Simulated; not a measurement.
# Simulated STM of Al(110) with every third atom of each close-packed row removed, part 3 of 3

What would an STM show on Al(110) with every third atom of each close-packed row removed at several biases?

Plane-wave DFT, PBEsol, built-in PAW (the session's first sound run).

So far, work function, upper face (eV): step 2 (relaxing the slab) 4.24.

### 3. Band densities for the images (continued)

Level of this step: plane-wave DFT, PBEsol, built-in PAW; Tersoff-Hamann images.

States from -0.1 to 0 eV. The planar mean of the window's density by height over the top atom:

```
height over the top atom (Å)  planar mean of the window's density (e/Å³)
                        1.50                                      8.2e-4
                        1.75                                      5.0e-4
                        2.00                                      3.0e-4
                        2.25                                      1.8e-4
                        2.50                                      1.0e-4
                        2.75                                      5.9e-5
                        3.00                                      3.4e-5
                        3.25                                      2.0e-5
                        3.50                                      1.1e-5
                        3.75                                      6.4e-6
                        4.00                                      3.7e-6
                        4.25                                      2.1e-6
                        4.50                                      1.2e-6
                        4.75                                      6.7e-7
                        5.00                                      3.8e-7
                        5.25                                      2.2e-7
                        5.50                                      1.2e-7
                        5.75                                      7.0e-8
                        6.00                                      4.0e-8
                        6.25                                      2.3e-8
                        6.50                                      1.3e-8
                        6.75                                      7.4e-9
                        7.00                                      4.3e-9
```

Projected DOS per atom over height of the atomic layer and energy from the Fermi level. Layers: Al3 Al3 Al3 Al3 Al2 from below.

Values in states/eV, 22 rows by 5 columns, each cell a mean:
```
0.547 0.446 0.487 0.471 0.603
0.543 0.523 0.479 0.517 0.574
0.542 0.438 0.413 0.473 0.559
0.564 0.403 0.405 0.488 0.572
0.629 0.455 0.487 0.519 0.543
0.598 0.431 0.430 0.480 0.581
0.700 0.434 0.431 0.457 0.645
0.677 0.433 0.497 0.438 0.651
0.506 0.373 0.290 0.370 0.480
0.515 0.362 0.360 0.358 0.583
0.581 0.405 0.373 0.414 0.689
0.445 0.322 0.357 0.380 0.509
0.446 0.331 0.338 0.413 0.476
0.531 0.357 0.358 0.435 0.601
0.534 0.374 0.382 0.464 0.535
0.511 0.400 0.386 0.443 0.470
0.429 0.415 0.331 0.406 0.413
0.338 0.312 0.288 0.318 0.306
0.340 0.349 0.334 0.353 0.282
0.357 0.345 0.316 0.347 0.309
0.271 0.305 0.301 0.295 0.259
0.322 0.347 0.300 0.333 0.300
```
Columns: height of the atomic layer (Å) from 8.5 to 14.0 (not evenly spaced); rows upwards: energy from the Fermi level (eV) from -4.97 to 3.92.

Band density in the cb plane at fractional x = 0.000, with atoms of Al within 0.2 Å of it.

Ten steps, logarithmic in the rise over the least value, from '0' (0.00 × 1e-3 Å⁻³) to '9' (9.32 × 1e-3 Å⁻³), each cell a mean:
```
00000001246789766777775578888768998643100000
00000001245788877777777788878999997642100000
00000001235678877667788887778999987532100000
00000001134567777666788887667888876432100000
00000000123567777777788887666777654321000000
00000000123567777777778888766666543211000000
00000000124567656887765567766555432210000000
00000000124566556887764457765554432110000000
00000000124567656887776667766555433210000000
00000000123567777777778888766666543211000000
00000000124567777777788887667777765321000000
00000001234567777666788887667888876432100000
00000001235678877667788887778999987542100000
00000001245789876777777778888899997642100000
00000001246799756777775579988667998643100000
00000001246788756777775579988656897643100000
00000001235788766777777788888767887542100000
00000001234678877666778777778888876532100000
00000001134567776555677766678888876432100000
00000001134567776555677766678888876432100000
00000001234678877666778788778888876532100000
00000001245788766777777789888667887642100000
00000001246788656787775579988656898643100000
```
Columns run along c (16.0 Å, from fractional 0.13 to 0.84 of the cell), rows up along b (8.6 Å). Atoms in or near the plane, at fractional coordinates: Al at (0.37, 0.00), Al at (0.37, 0.33), Al at (0.37, 0.67), Al at (0.50, 0.99), Al at (0.50, 0.34), Al at (0.50, 0.67), Al at (0.62, 0.01), Al at (0.62, 0.33).

Band density in the cb plane at fractional x = 0.000, with atoms of Al within 0.2 Å of it.

Ten steps, logarithmic in the rise over the least value, from '0' (0.00 × 1e-2 Å⁻³) to '9' (3.20 × 1e-2 Å⁻³), each cell a mean:
```
00000012356899766888875578888768998753210000
00000012346789877777887788878899998643110000
00000011345788877777788887777899987542100000
00000001245677776677788887767788765432100000
00000001245678877777788888766666654321000000
00000001245788877887788888776655443210000000
00000001245788766888876678876554332110000000
00000001246788656888875568876544322100000000
00000001245788767888887678876554432110000000
00000001245788877777788888766655543211000000
00000001245678777777788888766676654321000000
00000001245678776677788887667788876432100000
00000011345788877777788887777899987542100000
00000012346799877888887788888889998643210000
00000012356899766888875578888667998753210000
00000012356899766888876579988667998753210000
00000011346789877777887788888768998753210000
00000001245678877777788887888889987653210000
00000001235677776666778777777888987653210000
00000001235677777666778777777888987653210000
00000001245788877777788888888788998653210000
00000011346799867787887788888667998753210000
00000012356899766888875579988666998753210000
```
Columns run along c (16.0 Å, from fractional 0.13 to 0.84 of the cell), rows up along b (8.6 Å). Atoms in or near the plane, at fractional coordinates: Al at (0.37, 0.00), Al at (0.37, 0.33), Al at (0.37, 0.67), Al at (0.50, 0.99), Al at (0.50, 0.34), Al at (0.50, 0.67), Al at (0.62, 0.01), Al at (0.62, 0.33).

Band density in the cb plane at fractional x = 0.000, with atoms of Al within 0.2 Å of it.

Ten steps, logarithmic in the rise over the least value, from '0' (0.000 Å⁻³) to '9' (0.054 Å⁻³), each cell a mean:
```
00000001346899766888876578888778998653110000
00000001346789877788887788878899997643100000
00000001245788887777788888777899986532100000
00000001235678887777788888767788765431100000
00000001235678887777788998766666654321000000
00000001245788877888888888876555433210000000
00000001245788766888886678876544322110000000
00000001245788656888886568876543321100000000
00000001245788767888887678876544332110000000
00000001235688887888888898876555543210000000
00000001235678887777788988766676654321000000
00000001235678887777788888767788876432100000
00000001245788887777888888777899987542100000
00000001346789877888887788888889998643100000
00000001346899766888875579988767998653210000
00000001346899766888886579988667998653210000
00000001245789877788887788888768998653210000
00000001235678887777888888888788987643110000
00000001234678877667788777777788887543110000
00000001234678887667788877777788887543110000
00000001235688887777888888888778987643110000
00000001246789867888887789988767998653210000
00000001346899766888876579988667998653210000
```
Columns run along c (16.0 Å, from fractional 0.13 to 0.84 of the cell), rows up along b (8.6 Å). Atoms in or near the plane, at fractional coordinates: Al at (0.37, 0.00), Al at (0.37, 0.33), Al at (0.37, 0.67), Al at (0.50, 0.99), Al at (0.50, 0.34), Al at (0.50, 0.67), Al at (0.62, 0.01), Al at (0.62, 0.33).

By hand: a state at energy E under a flat barrier decays with κ = 0.512 √(barrier in eV) Å⁻¹. For the window at +0.1 V the mean barrier is 4.26 − (+0.05) = 4.21 eV, so κ = 1.05 Å⁻¹ for states at the zone centre; the fit gives 1.04 Å⁻¹. The two agree.

Over the biases and setpoints the corrugation runs from 0.69 to 1.5 Å.

### 4. Another functional: hamiltonian.xc = "pbe"

This step: plane-wave DFT, PBE, built-in PAW; Tersoff-Hamann images, but for the change named below.

The geometry is kept and the functional is PBE; other changes against the main runs: but for the change named below files.

The input, input.yaml:

```yaml
crystal:
  lattice:
    - [4.05, 0.0, 0.0]
    - [0.0, 8.5913473914, 0.0]
    - [0.0, 0.0, 22.7275649276]
  atoms:
    - { symbol: Al, position: [0.0, 1.7e-09, 0.3739951916] }
    - { symbol: Al, position: [0.0, 0.3333333317, 0.3739951916] }
    - { symbol: Al, position: [0.0, 0.6666666667, 0.3739951916] }
    - { symbol: Al, position: [0.5, 0.1666666667, 0.4369975958] }
    - { symbol: Al, position: [0.5, 0.5000000017, 0.4369975958] }
    - { symbol: Al, position: [0.5, 0.8333333317, 0.4369975958] }
    - { symbol: Al, position: [0.0, -0.0066118156, 0.4963604196] }
    - { symbol: Al, position: [0.0, 0.339945149, 0.4963604196] }
    - { symbol: Al, position: [0.0, 0.6666666667, 0.501508491] }
    - { symbol: Al, position: [0.5, 0.1666666667, 0.5566829767] }
    - { symbol: Al, position: [0.5, 0.5032160796, 0.5644104654] }
    - { symbol: Al, position: [0.5, 0.8301172537, 0.5644104654] }
    - { symbol: Al, position: [0.0, 0.0070973964, 0.6158378619] }
    - { symbol: Al, position: [0.0, 0.326235937, 0.6158378619] }
kpoints:
  mp_grid: { grid: [16, 8, 1] }
hamiltonian:
  xc: pbe
scf:
  occupations: { method: fermi_dirac, width: 0.05 }
  convergence: { dr2_threshold: 1.0e-09 }
  n_extra_bands: 28
efield:
  axis: 3
  dipole_correction: true
  ramp_position: 0.97
  ramp_width: 0.06
output:
  band_densities: [{ e_range: [-0.5, 0] }, { e_range: [0, 0.5] }]
  write_potential: true
  write_density: true
  volumetric_format: npy
```

Run with:

```sh
$ dft run input.yaml --threads 2 --pin off --max-ram 3072MiB --backend cpu --events-out ev --progress --plain --runs-dir out
```

Numbers of over 12 decimals in the logs are rounded to 6 here.

Output:

```text
[...]
Crystal: 14 atoms, lattice volume = 790.805 Å³
Basis set: ecut = 420 eV, 15499 PW (Γ)
Bands: 49, of which v1, the nominal top of the filled ones, is band 21 counted from 1 (20 counted from 0)
Symmetry: 4 space group operations
[...]
k-points: 45 of 128
[...]
SCF iter   1: F=—  HF=-7520.620987 eV  |F-HF|=—  |Δ(HF+E_count)|=         —  Δρ=1.23e-3  dr2=1.11e-1  ethr=1.77e-3  p=-0.002 e·Å  D=-4.86e-4 V/Å  ΔV_dip=0.01 eV  dr2_dipole=4.77e-2  V_vac-E_F(+/−)=4.10/4.09 eV  ⟨swp⟩=8.1  Hψ=12134  notcnv=0  defer=569
[...]
SCF iter   8: F=-7520.617297 eV  HF=-7520.617297 eV  |F-HF|=2.15e-10  |Δ(HF+E_count)|=   5.17e-9  Δρ=8.05e-8  dr2=6.41e-11  ethr=2.38e-12  p=-0.033 e·Å  D=-7.46e-3 V/Å  ΔV_dip=0.17 eV  dr2_dipole=1.07e-13  V_vac-E_F(+/−)=4.22/4.05 eV  ⟨swp⟩=4.4  Hψ=4756  notcnv=0
SCF 1 converged in 8 iterations: F = -7520.617297 eV  dr2 = 6.41e-11
[...]
SCF converged after 8 iterations
Free energy (F): -7520.617297 eV
[...]
Internal energy: -7520.564138 eV  (E = F + TS)
E sigma→0 (E₀):  -7520.590717 eV
Entropy (-TS):   -0.053160 eV (-3.797 meV/atom)
Fermi energy:    -0.569959 eV
Dipole field:    D = -0.007461 V/Å  (p = -0.032606 e·Å, saw-weighted, corrected)
Work function:   Φ+ = 4.2245 eV   Φ− = 4.0550 eV
[...]
--- Band table (eV; the first three rows and the last of 45) ---
  k-point 0: bands = [... 17 lower, -1.1071, -0.9384, -0.9075, -0.7550, -0.3377, 0.3716, 0.4441, 0.6612, ... 24 higher]
  k-point 1: bands = [... 17 lower, -1.0464, -0.9859, -0.5247, -0.4676, -0.0391, 0.0857, 0.4102, 0.5107, ... 24 higher]
  k-point 2: bands = [... 17 lower, -0.9783, -0.7860, -0.4791, -0.1704, -0.0299, 0.1394, 0.1732, 0.5386, ... 24 higher]
  k-point 44: bands = [... 17 lower, -2.3550, -2.0333, -1.9163, -1.6198, -0.9510, -0.4603, 0.2031, 0.3768, ... 24 higher]
--- Band densities, each state counted as filled ---
  window                                       electrons  max residual (eV)  cut levels
  e_range: [-0.5, 0]                            3.671875             4.4e-6           0
  e_range: [0, 0.5]                             2.796875             2.8e-4           0
```

The job ended after 3.5 min (2 threads of Arm Neoverse N1, shared host; peak memory 2.1 GiB).

Numbers from this step:

```
energy at zero smearing        : -7520.5907 eV
work function, upper face      : 4.225 eV
work function, lower face      : 4.055 eV
dipole along the normal        : -0.03261 e·Å
decay constant at -0.5 V       : 1.087 Å⁻¹
decay constant at +0.5 V       : 1.066 Å⁻¹
step between the vacuum levels : 0.1696 eV
```

The work function comes to 4.22 eV, -0.03 eV from the first level.

### 5. Another functional: hamiltonian.xc = "r2scan"

This step: plane-wave DFT, r2SCAN, built-in PAW; Tersoff-Hamann images, but for the change named below.

The geometry is kept and the functional is r2SCAN; other changes against the main runs: but for the change named below files and cutoff 420 → 500.

input.yaml, as its differences from that of step 4:

```diff
@@ -23,3 +23,3 @@
 hamiltonian:
-  xc: pbe
+  xc: r2scan
 scf:
```

Output:

```text
[...]
Crystal: 14 atoms, lattice volume = 790.805 Å³
Basis set: ecut = 500 eV, 20171 PW (Γ), exchange–correlation on 120×256×720 points (64 copies of the dense FFT grid, shifted against one another)
Bands: 49, of which v1, the nominal top of the filled ones, is band 21 counted from 1 (20 counted from 0)
Symmetry: 4 space group operations
[...]
k-points: 45 of 128
[...]
SCF iter   1: F=—  HF=-7560.657102 eV  |F-HF|=—  |Δ(HF+E_count)|=         —  Δρ=2.21e-3  dr2=1.92e-1  dr2_τ=4.67e-2  ethr=1.77e-3  p=-0.002 e·Å  D=-4.86e-4 V/Å  ΔV_dip=0.01 eV  dr2_dipole=7.03e-2  V_vac-E_F(+/−)=4.07/4.05 eV  ⟨swp⟩=7.9  Hψ=12375  notcnv=0  defer=598
[...]
SCF iter  10: F=-7560.743826 eV  HF=-7560.743826 eV  |F-HF|=1.18e-11  |Δ(HF+E_count)|=  2.98e-10  Δρ=1.44e-8  dr2=4.61e-12  dr2_τ=1.90e-14  ethr=1.00e-12  p=-0.040 e·Å  D=-9.11e-3 V/Å  ΔV_dip=0.21 eV  dr2_dipole=6.95e-15  V_vac-E_F(+/−)=4.32/4.11 eV  ⟨swp⟩=5.6  Hψ=7150  notcnv=0
SCF 1 converged in 10 iterations: F = -7560.743826 eV  dr2 = 4.61e-12
[...]
SCF converged after 10 iterations
an eigenvalue changed by more than its tolerance at an iteration that met the thresholds in force, so the SCF went on 1 time: the last check found none over its tolerance
Free energy (F): -7560.743826 eV
[...]
Internal energy: -7560.694805 eV  (E = F + TS)
E sigma→0 (E₀):  -7560.719315 eV
Entropy (-TS):   -0.049020 eV (-3.501 meV/atom)
Fermi energy:    -0.610171 eV
Dipole field:    D = -0.009107 V/Å  (p = -0.039801 e·Å, saw-weighted, corrected)
Work function:   Φ+ = 4.3161 eV   Φ− = 4.1091 eV
[...]
--- Band table (eV; the first three rows and the last of 45) ---
  k-point 0: bands = [... 17 lower, -1.2421, -0.9974, -0.9502, -0.8693, -0.3552, 0.4691, 0.5520, 0.6467, ... 24 higher]
  k-point 1: bands = [... 17 lower, -1.1799, -1.0561, -0.5631, -0.5600, -0.0503, 0.2246, 0.3773, 0.5689, ... 24 higher]
  k-point 2: bands = [... 17 lower, -1.1074, -0.8686, -0.4816, -0.0915, -0.0678, 0.1230, 0.2016, 0.5746, ... 24 higher]
  k-point 44: bands = [... 17 lower, -2.5765, -2.1337, -2.0950, -1.5744, -0.9643, -0.5458, 0.2416, 0.3773, ... 24 higher]
--- Band densities, each state counted as filled ---
  window                                       electrons  max residual (eV)  cut levels
  e_range: [-0.5, 0]                            3.484375             2.5e-6           0
  e_range: [0, 0.5]                             2.578125             4.3e-6           0
```

Run time: 7.6 min. Hardware: 2 threads; peak memory 2.5 GiB; 15 min of CPU time.

This step gave:

```
energy at zero smearing        : -7560.7193 eV
work function, upper face      : 4.316 eV
work function, lower face      : 4.109 eV
dipole along the normal        : -0.03980 e·Å
decay constant at -0.5 V       : 1.136 Å⁻¹
decay constant at +0.5 V       : 1.121 Å⁻¹
step between the vacuum levels : 0.2070 eV
```

The work function comes to 4.32 eV, +0.06 eV from the first level.

### 6. The same run with other settings

This step: plane-wave DFT, PBEsol, built-in PAW; Tersoff-Hamann images.

A run with a changed input: it repeats the earlier run that gave the images with kpoints.mp_grid.grid from [16, 8, 1] to [4, 2, 1]; its output block differs too.

input.yaml, as its differences from that of step 5:

```diff
@@ -21,5 +21,5 @@
 kpoints:
-  mp_grid: { grid: [16, 8, 1] }
+  mp_grid: { grid: [4, 2, 1] }
 hamiltonian:
-  xc: r2scan
+  xc: pbesol
 scf:
```

Output:

```text
[...]
Crystal: 14 atoms, lattice volume = 790.805 Å³
Basis set: ecut = 420 eV, 15499 PW (Γ)
Bands: 49, of which v1, the nominal top of the filled ones, is band 21 counted from 1 (20 counted from 0)
Symmetry: 4 space group operations
[...]
k-points: 6 of 8
[...]
SCF iter   1: F=—  HF=-7338.559170 eV  |F-HF|=—  |Δ(HF+E_count)|=         —  Δρ=2.21e-3  dr2=3.89e-1  ethr=1.77e-3  p=-0.002 e·Å  D=-4.86e-4 V/Å  ΔV_dip=0.01 eV  dr2_dipole=4.06e-2  V_vac-E_F(+/−)=4.32/4.31 eV  ⟨swp⟩=8.0  Hψ=1605  notcnv=0  defer=68
[...]
SCF iter   9: F=-7338.516395 eV  HF=-7338.516395 eV  |F-HF|=7.72e-10  |Δ(HF+E_count)|=   9.95e-9  Δρ=1.87e-7  dr2=6.73e-10  ethr=2.38e-12  p=-0.031 e·Å  D=-7.03e-3 V/Å  ΔV_dip=0.16 eV  dr2_dipole=3.81e-12  V_vac-E_F(+/−)=4.29/4.13 eV  ⟨swp⟩=19.0  Hψ=2015  notcnv=0
SCF 1 converged in 9 iterations: F = -7338.516395 eV  dr2 = 6.73e-10
[...]
SCF converged after 9 iterations
Free energy (F): -7338.516395 eV
[...]
Internal energy: -7338.450505 eV  (E = F + TS)
E sigma→0 (E₀):  -7338.483450 eV
Entropy (-TS):   -0.065890 eV (-4.706 meV/atom)
Fermi energy:    -0.694433 eV
Dipole field:    D = -0.007027 V/Å  (p = -0.030711 e·Å, saw-weighted, corrected)
Work function:   Φ+ = 4.2871 eV   Φ− = 4.1274 eV
[...]
--- Band table (eV; the first three rows and the last of 6) ---
  k-point 0: bands = [... 17 lower, -1.0006, -0.9113, -0.8845, -0.6672, -0.3268, 0.4291, 0.5387, 0.6973, ... 24 higher]
  k-point 1: bands = [... 17 lower, -0.7979, -0.7223, -0.6501, -0.2151, -0.0500, 0.7623, 1.1674, 1.1954, ... 24 higher]
  k-point 2: bands = [... 17 lower, -2.1301, -1.3124, -1.1216, -0.9844, -0.3921, -0.1406, 0.2447, 0.2621, ... 24 higher]
  k-point 5: bands = [... 17 lower, -2.3013, -2.0003, -1.8876, -1.5763, -0.9286, -0.4340, 0.2111, 0.4017, ... 24 higher]
--- Band densities, each state counted as filled ---
  window                                       electrons  max residual (eV)  cut levels
  e_range: [-0.5, 0]                            4.500000             6.2e-6           0
  e_range: [0, 0.5]                             2.250000             9.0e-5           0
```

It took 22 s on 2 threads; peak memory 0.85 GiB; 43 s of CPU time.

```
                      quantity  this run  earlier run  difference
work function, upper face (eV)     4.287        4.258       0.029
work function, lower face (eV)     4.127        4.097       0.031
 dipole along the normal (e·Å)  -0.03071     -0.03106      3.5e-4
decay constant at -0.5 V (Å⁻¹)     1.153        1.096       0.057
decay constant at +0.5 V (Å⁻¹)     1.019        1.076      -0.057
```

What moves beyond 0.01 in its unit (for the dipole 0.5 % and 5e-5 e·Å): decay constant at -0.5 V (+0.0573 Å⁻¹), decay constant at +0.5 V (-0.0571 Å⁻¹), work function, lower face (+0.0307 eV), work function, upper face (+0.0289 eV) and dipole along the normal (+0.000354 e·Å).

The change shows in the results, which are not taken further.

### 7. A changed input

An input spoilt on purpose, to show how the run answers: it repeats the earlier run that gave the images with crystal.atoms[0].spin to 2.0, and scf.max_iter set to 100; its output block differs too.

input.yaml, as its differences from that of step 6:

```diff
@@ -6,3 +6,3 @@
   atoms:
-    - { symbol: Al, position: [0.0, 1.7e-09, 0.3739951916] }
+    - { symbol: Al, position: [0.0, 1.7e-09, 0.3739951916], spin: 2.0 }
     - { symbol: Al, position: [0.0, 0.3333333317, 0.3739951916] }
@@ -21,3 +21,3 @@
 kpoints:
-  mp_grid: { grid: [4, 2, 1] }
+  mp_grid: { grid: [16, 8, 1] }
 hamiltonian:
@@ -28,2 +28,3 @@
   n_extra_bands: 28
+  max_iter: 100
 efield:
```

Output:

```text
Error: inconsistent input (magnetization.spin_polarized): false but per-atom `spin:`, `per_species`, `initial_magnetization`, `magnetic_field`, or `spin_locking` is set
```

Elapsed: 0.04 s, on 2 threads; peak memory 0.03 GiB.

The input was rejected at the start.

The program's message: “Error: inconsistent input (magnetization.spin_polarized): false but per-atom `spin:`, `per_species`, `initial_magnetization`, `magnetic_field`, or `spin_locking` is set”

The fault put into the input: a moment without spin polarisation.

### 8. Outcome

```
work function                                                       : 4.26 eV
filled states, sample bias -0.1 V, setpoint the mean density at 4 Å : corrugation 1.3 Å, highest over Al
filled states, sample bias -0.5 V, setpoint the mean density at 4 Å : corrugation 1.5 Å, highest 1.4 Å off the nearest upper atom (Al)
filled states, sample bias -1 V, setpoint the mean density at 4 Å   : corrugation 1.4 Å, highest 1.4 Å off the nearest upper atom (Al)
empty states, sample bias +0.1 V, setpoint the mean density at 4 Å  : corrugation 0.78 Å, highest over Al
empty states, sample bias +0.5 V, setpoint the mean density at 4 Å  : corrugation 0.69 Å, highest over Al
empty states, sample bias +1 V, setpoint the mean density at 4 Å    : corrugation 0.84 Å, highest over Al
```

**Reading.** The bright spots lie over Al or, by bias and height, over a site between the upper atoms in the filled states and over Al in the empty states, with corrugations from 0.69 to 1.5 Å. Between 3 and 5 Å the density falls as exp(−2κz) with κ from 1.03 to 1.12 Å⁻¹, so the current drops by a factor of 7.9 to 9.5 per ångström. Windows of 0.1 eV or less hold few states of the mesh, so their images are sensitive to sampling. The Tersoff-Hamann model takes an s-wave tip and leaves out forces between tip and sample. Images nearer than 3 Å are at the edge of what it can describe. The in-plane cell was held at the value typed in, not relaxed.

[Logs are printed without paths, hosts, clocks, repeated set-up lines and the standing remarks that a program may print on its own settings, such as how far it seeks lower states.]

[Hosts, paths, dates, database ids (printed as entryN), source tags and the programs' standing remarks are cut or masked in the printed files.]
